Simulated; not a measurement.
**Band gap of PtSe2/PtSe2 (1T bilayer) from density functionals to GW**

Aim: the gap of PtSe2/PtSe2 (1T bilayer) at several levels of theory on one structure, with the time that each takes.

Main program and level: unnamed code; density functionals, hybrids and G0W0, plane waves, PAW.

This is a report of a sequence of runs, with most program output left out.

In doubt: masses and optical values from hybrid runs of this build are listed as unsure (step 6), which bears on the screening that GW takes from such a start.

## Step 1: Starting point

The cell holds 6 atoms: 2 Pt and 4 Se. Cell: a = 3.710 Å, b = 3.710 Å, c = 39.600 Å, α = 90.0°, β = 90.0°, γ = 120.0°. It derives from Pt1Se2. Regions: layer 1 (PtSe2), 3 atoms (1 Pt and 2 Se); layer 2 (PtSe2), 3 atoms (1 Pt and 2 Se). Vacuum lies along c.

The structure was relaxed with PBE-D3(BJ). At the settings of the band run the largest force is still 0.10 eV/Å. The runs that relaxed it are not among those shown. Spin-orbit coupling is left out unless a step names it. The Coulomb interaction is cut off across the vacuum.

The logs state that the PAW files were generated under PBE.

## Step 2: PBE on the 6×6×1 mesh

Levels along a band path and on the mesh show where this functional puts the band edges.

This step: DFT, PBE, plane waves, PAW; PAW set soft_1.

Input file input.yaml:

```yaml
crystal:
  lattice:
    - [3.7096870707, 0.0, 0.0]
    - [-1.8548435354, 3.2126832433, 0.0]
    - [0.0, 0.0, 39.6]
  atoms:
    - { symbol: Pt, position: [0.0, 0.0, 0.4298689117] }
    - { symbol: Se, position: [0.3333333333, 0.6666666667, 0.4631409329] }
    - { symbol: Se, position: [0.6666666667, 0.3333333333, 0.3963767553] }
    - { symbol: Pt, position: [0.3333333333, 0.6666666667, 0.5701310883] }
    - { symbol: Se, position: [0.6666666667, 0.3333333333, 0.6036232447] }
    - { symbol: Se, position: [0.0, 0.0, 0.5368590671] }
  periodic: [true, true, false]
kpoints:
  mp_grid: { grid: [6, 6, 1] }
  band_path:
    path:
      - [0, 0, 0]
      - [0.5, 0, 0]
      - [0.3333333333333, 0.3333333333333, 0]
      - [0, 0, 0]
    npoints: 10
hamiltonian:
  xc: pbe
  pseudopotentials: { kind: paw, paw: { folder: soft_1 } }
scf:
  occupations: { method: fermi_dirac, width: 0.02 }
  n_extra_bands: 6
output:
  eigenvalues: true
  forces: true
  stress: true
  write_density: true
  write_potential: true
  elf: true
  volumetric_format: npy
```

Run with:

```console
$ dft run input.yaml --threads 3 --pin off --max-ram 92160MiB --backend cuda --events-out ev --progress --plain --runs-dir out --devices 1 --max-vram 13GiB
```

The job ended after 6 s (1 × NVIDIA H100 80GB HBM3 (shared by 6 runs) with 3 threads of AMD EPYC 7R13 (Zen 3), shared host; peak memory 1.1 GiB; 10 s of CPU time).

This step gave:

* filled bands: 50
* gap: 0.6581 eV
* valence top at: k = (0.067, 0.067, 0.000)
* conduction bottom at: k = (0.250, 0.000, 0.000)
* least direct gap: 1.103 eV
* cell height: 39.6 Å
* thickness between outer atoms: 8.207 Å
* ionisation potential (top face): 5.137 eV
* electron affinity (top face): 4.478 eV

Over mesh and path the gap is 0.658 eV, from k = (0.067, 0.067, 0.000) to k = (0.250, 0.000, 0.000). The least direct gap found is 1.103 eV, at k = (0.200, 0.000, 0.000). On the 6×6×1 mesh alone the same run gives 0.952 eV, so that mesh misses an edge of PBE: 0.952 − 0.658 = +0.294 eV. The program's warnings for this run: xc potential rough in thin density.

## Step 3: PBE+SOC on the 6×6×1 mesh

This run has two-component orbitals with spin-orbit coupling.

This step: DFT, PBE with spin-orbit coupling, plane waves, PAW; PAW set soft_1.

input.yaml: that of step 2 with these lines changed.

```diff
@@ -17,13 +17,18 @@
     path:
-      - [0, 0, 0]
-      - [0.5, 0, 0]
-      - [0.3333333333333, 0.3333333333333, 0]
-      - [0, 0, 0]
-    npoints: 10
+      - [0.0, 0.0, 0.0]
+      - [0.5, 0.0, 0.0]
+      - [0.3333333333, 0.3333333333, 0.0]
+      - [0.0666666667, 0.0666666667, 0.0]
+      - [0.25, 0.0, 0.0]
+      - [0.2, 0.0, 0.0]
+    npoints: 1
 hamiltonian:
   xc: pbe
-  pseudopotentials: { kind: paw, paw: { folder: soft_1 } }
+  pseudopotentials: { kind: paw_fr, paw: { folder: soft_1 } }
 scf:
   occupations: { method: fermi_dirac, width: 0.02 }
-  n_extra_bands: 6
+  n_extra_bands: 12
+magnetization:
+  noncollinear: true
+  spin_orbit: true
 output:
@@ -32,5 +37 @@
   stress: true
-  write_density: true
-  write_potential: true
-  elf: true
-  volumetric_format: npy
```

Wall time 9.6 s (1 × NVIDIA H100 80GB HBM3 (shared by 6 runs) with 3 threads); peak memory 1.3 GiB.

This step gave:

```yaml
gap: 0.6406 eV
valence_top_at: k = (0.067, 0.067, 0.000)
conduction_bottom_at: k = (0.250, 0.000, 0.000)
least_direct_gap: 1.034 eV
cell_height: 39.6 Å
thickness_between_outer_atoms: 8.207 Å
ionisation_potential_top_face: 5.090 eV
electron_affinity_top_face: 4.450 eV
```

Over mesh and listed points the gap is 0.641 eV, from k = (0.067, 0.067, 0.000) to k = (0.250, 0.000, 0.000). The least direct gap found is 1.034 eV, at k = (0.200, 0.000, 0.000). On the 6×6×1 mesh alone the same run gives 0.910 eV, so that mesh misses an edge of PBE+SOC: 0.910 − 0.641 = +0.269 eV. PBE+SOC against PBE: 0.641 − 0.658 = −0.017 eV, with the same mesh, set of files (read in its fully relativistic form for the spin-orbit run) and cutoff, and both edges at the same k points. The spin-orbit run sees mesh and listed points alone, so its gap is an upper bound: the coupling can move an edge off these points, and the change over the zone, its sign included where it is small, is not known.

## Step 4: HSE06 on the 6×6×1 mesh

HSE06 mixes in a quarter of exact exchange at short range.

This step: DFT, HSE06, plane waves, PAW; PAW set soft_1.

input.yaml: that of step 3 with these lines changed.

```diff
@@ -25,13 +25,8 @@
 hamiltonian:
-  xc: pbe
-  pseudopotentials: { kind: paw_fr, paw: { folder: soft_1 } }
+  xc: hse06
+  pseudopotentials: { kind: paw, paw: { folder: soft_1 } }
 scf:
-  occupations: { method: fermi_dirac, width: 0.02 }
-  n_extra_bands: 12
-magnetization:
-  noncollinear: true
-  spin_orbit: true
+  occupations: { method: fixed }
+  n_extra_bands: 6
 output:
   eigenvalues: true
-  forces: true
-  stress: true
```

Wall time 51 s (1 × NVIDIA H100 80GB HBM3 (shared by 6 runs) with 3 threads); peak memory 2 GiB; 86 s of CPU time.

This step gave:

* gap: 1.189 eV
* valence top at: k = (0.067, 0.067, 0.000)
* conduction bottom at: k = (0.250, 0.000, 0.000)
* least direct gap: 1.678 eV
* ionisation potential (top face): 5.581 eV
* electron affinity (top face): 4.392 eV
* exact-exchange fraction: 0.25

Over mesh and listed points the gap is 1.189 eV, from k = (0.067, 0.067, 0.000) to k = (0.250, 0.000, 0.000). The least direct gap found is 1.678 eV, at k = (0.200, 0.000, 0.000). On the 6×6×1 mesh alone the same run gives 1.542 eV, so that mesh misses an edge of HSE06: 1.542 − 1.189 = +0.353 eV. HSE06 against PBE: 1.189 − 0.658 = +0.531 eV, with the same mesh, files and cutoff, and both edges at the same k points.

## Step 5: G0W0@PBE, 6×6×1 mesh, 766 empty bands, screening to 80 eV, PAW set soft_1 files

G0W0 replaces the xc potential by a self-energy built once from the orbitals of the start. Levels are corrected in the window of bands that the input names, at points of the mesh.

This step: G0W0 on PBE, plane waves, PAW; PAW set soft_1.

input.yaml: that of step 4 with these lines changed.

```diff
@@ -15,13 +15,4 @@
   mp_grid: { grid: [6, 6, 1] }
-  band_path:
-    path:
-      - [0.0, 0.0, 0.0]
-      - [0.5, 0.0, 0.0]
-      - [0.3333333333, 0.3333333333, 0.0]
-      - [0.0666666667, 0.0666666667, 0.0]
-      - [0.25, 0.0, 0.0]
-      - [0.2, 0.0, 0.0]
-    npoints: 1
 hamiltonian:
-  xc: hse06
+  xc: pbe
   pseudopotentials: { kind: paw, paw: { folder: soft_1 } }
@@ -29,4 +20,8 @@
   occupations: { method: fixed }
-  n_extra_bands: 6
-output:
-  eigenvalues: true
+  convergence: { dr2_threshold: 1.0e-10 }
+gw:
+  n_empty_bands: 766
+  ecut_chi: 80.0
+  qp_bands: [v2, c2]
+  qp_kpoints: band_edges
+  screening: { model: contour_deformation }
```

Wall time 53 s (1 × NVIDIA H100 80GB HBM3 (shared by 6 runs) with 3 threads); peak memory 2.8 GiB; 81 s of CPU time.

This step gave:

```
bands summed                                    : 816
plane waves in the screening matrix             : 795
G0W0 gap over the corrected points              : 1.517 eV
k of the valence top                            : 0, 0.1667, 0
k of the conduction bottom                      : 0.3333, 0.3333, 0
starting gap on the mesh                        : 0.9522 eV
Z at the valence top                            : 0.7174
Z at the conduction bottom                      : 0.7210
least direct G0W0 gap over the corrected points : 1.719 eV
```

Over 6 of 7 irreducible mesh points the G0W0 gap is 1.517 eV, from k = (0.000, 0.167, 0.000) to k = (0.333, 0.333, 0.000). The PBE gap of this run on the mesh is 0.952 eV. The two states that bound the G0W0 gap lie that far apart at the start, so the correction of the gap is 1.517 − 0.952 = +0.565 eV.

## Step 6: G0W0@HSE06, 6×6×1 mesh, 356 empty bands, screening to 48 eV, PAW set soft_1 files

This step: G0W0 on HSE06, plane waves, PAW; PAW set soft_1.

input.yaml: that of step 5 with these lines changed.

```diff
@@ -16,3 +16,3 @@
 hamiltonian:
-  xc: pbe
+  xc: hse06
   pseudopotentials: { kind: paw, paw: { folder: soft_1 } }
@@ -20,6 +20,5 @@
   occupations: { method: fixed }
-  convergence: { dr2_threshold: 1.0e-10 }
 gw:
-  n_empty_bands: 766
-  ecut_chi: 80.0
+  n_empty_bands: 356
+  ecut_chi: 48
   qp_bands: [v2, c2]
```

Wall time 93 s (1 × NVIDIA H100 80GB HBM3 (shared by 6 runs) with 3 threads); peak memory 2.8 GiB.

This step gave:

- bands summed: 406
- plane waves in the screening matrix: 345
- G0W0 gap over the corrected points: 1.822 eV
- k of the valence top: 0, 0.1667, 0
- k of the conduction bottom: 0.3333, 0.3333, 0
- starting gap on the mesh: 1.542 eV
- Z at the valence top: 0.7600
- Z at the conduction bottom: 0.7628
- least direct G0W0 gap over the corrected points: 2.042 eV

Over 6 of 7 irreducible mesh points the G0W0 gap is 1.822 eV, from k = (0.000, 0.167, 0.000) to k = (0.333, 0.333, 0.000). The HSE06 gap of this run on the mesh is 1.542 eV. The two states that bound the G0W0 gap lie that far apart at the start, so the correction of the gap is 1.822 − 1.542 = +0.280 eV. G0W0@HSE06 against G0W0@PBE with 816 bands: 1.822 − 1.517 = +0.305 eV. The runs also differ in empty bands (766 and 356) and screening cutoff (eV) (80.0 and 48), so how much of this comes from the start alone is not known.

## Step 7: The ladder

Each gap is the least one over the points named; times are wall times on shared hosts, not benchmarks. A G0W0 time includes the run's own self-consistent start. Runs with listed points see these and the mesh alone, so an edge that moves elsewhere is missed. Rows marked * are further runs, not shown as steps, whose inputs differ from the G0W0 step on the same start in the columns given; solver thresholds can differ too.

| level | mesh | files, cutoff | bands summed, screening | points | gap (eV) | valence top | conduction bottom | least direct gap (eV) | time |
| --- | --- | --- | --- | --- | --- | --- | --- | --- | --- |
| PBE | 6×6×1 | soft_1 PAW, 420 eV | - | mesh and path | 0.658 | (0.067, 0.067, 0.000) | (0.250, 0.000, 0.000) | 1.103 | 6 s |
| PBE+SOC | 6×6×1 | soft_1 PAW, 420 eV | - | mesh and listed points | 0.641 | (0.067, 0.067, 0.000) | (0.250, 0.000, 0.000) | 1.034 | 9.6 s |
| HSE06 | 6×6×1 | soft_1 PAW, 420 eV | - | mesh and listed points | 1.189 | (0.067, 0.067, 0.000) | (0.250, 0.000, 0.000) | 1.678 | 51 s |
| G0W0@PBE* | 6×6×1 | soft_1 PAW, 420 eV | 362, 44 eV | 6 of 7 irreducible mesh points | 1.439 | (0.000, 0.167, 0.000) | (0.333, 0.333, 0.000) | 1.650 | 30 s |
| G0W0@PBE | 6×6×1 | soft_1 PAW, 420 eV | 816, 80 eV | 6 of 7 irreducible mesh points | 1.517 | (0.000, 0.167, 0.000) | (0.333, 0.333, 0.000) | 1.719 | 53 s |
| G0W0@HSE06 | 6×6×1 | soft_1 PAW, 420 eV | 406, 48 eV | 6 of 7 irreducible mesh points | 1.822 | (0.000, 0.167, 0.000) | (0.333, 0.333, 0.000) | 2.042 | 93 s |

## Step 8: Summary of results

* PBE, over mesh and path: 0.658 eV
* PBE+SOC, over mesh and listed points: 0.641 eV
* HSE06, over mesh and listed points: 1.189 eV
* G0W0@PBE (816 bands, 6×6×1), over 6 of 7 irreducible mesh points: 1.517 eV
* G0W0@HSE06, over 6 of 7 irreducible mesh points: 1.822 eV
* known limits: finite bands, screening cutoff and k mesh; no spin-orbit coupling in G0W0; no spin polarisation

In words: The rows run from 0.641 eV (PBE+SOC) to 1.822 eV (G0W0@HSE06). They differ in bands and screening cutoff of G0W0 and the points over which the gap was sought as well as in level, so only pairs that share these are like for like. PBE+SOC against PBE: 0.641 − 0.658 = −0.017 eV, with the same mesh, set of files (read in its fully relativistic form for the spin-orbit run) and cutoff, and both edges at the same k points. The spin-orbit run sees mesh and listed points alone, so its gap is an upper bound: the coupling can move an edge off these points, and the change over the zone, its sign included where it is small, is not known. HSE06 against PBE: 1.189 − 0.658 = +0.531 eV, with the same mesh, files and cutoff, and both edges at the same k points. G0W0@PBE (816 bands, 6×6×1) moves the gap of its own start on the mesh by 1.517 − 0.952 = +0.565 eV, between the same two levels. Over mesh and path, PBE puts the valence top at k = (0.067, 0.067, 0.000) and conduction bottom at k = (0.250, 0.000, 0.000), where no G0W0 correction was computed. The G0W0 gap over the whole zone is therefore not known from this run; at its settings it can only be equal to or under the 1.517 eV found, and no correction is carried over from another point. For the start itself the gap is 0.658 eV over mesh and path and 0.952 eV on the mesh of the G0W0 run. G0W0@HSE06 moves the gap of its own start on the mesh by 1.822 − 1.542 = +0.280 eV, between the same two levels. Over mesh and listed points, HSE06 puts the valence top at k = (0.067, 0.067, 0.000) and conduction bottom at k = (0.250, 0.000, 0.000), where no G0W0 correction was computed. The G0W0 gap over the whole zone is therefore not known from this run; at its settings it can only be equal to or under the 1.822 eV found, and no correction is carried over from another point. For the start itself the gap is 1.189 eV over mesh and listed points and 1.542 eV on the mesh of the G0W0 run. What spin-orbit coupling does to the G0W0 levels was not computed, so no sum with the G0W0 gap is formed. For G0W0@PBE: from 362 bands and 44 eV to 816 bands and 80 eV the gap moves by 1.517 − 1.439 = +0.078 eV; bands and screening cutoff rise together, so their parts are not told apart. Two runs can't test a law of convergence, so the limit is not known. The other G0W0 rows are shown at one basis each (406 bands), so their distance from the limit is not known here. The G0W0 runs are scalar-relativistic. The runs have no spin polarisation, and the cell holds Pt; whether a magnetic state lies lower is not shown here. Where d states form a band edge, one-shot GW is known to depend on its start; the orbital character of the edges was not analysed here. No pair of G0W0 runs that differ in the mesh alone is shown (6×6×1 is a supercell whose nearest images lie 22 Å apart), so the error from the mesh is not known here. G0W0 is shown with one set of atomic data (soft_1 PAW), so the error from the files is not known here.

[Paths, hosts, dates, memory and timing lines, banners, echoed tables and standing remarks are left out of the program output.]

[Logs are printed without paths, hosts, clocks, repeated set-up lines and the standing remarks that a program may print on its own settings, such as how far it seeks lower states.]

[Runs of the session that timed out or met a known fault of the program may be left out.]

[Cells called generated may have been cut or substituted from an entry of the Crystallography Open Database or the Materials Project.]

[Hosts, paths, dates, database ids (printed as entryN), source tags and the programs' standing remarks are cut or masked in the printed files.]
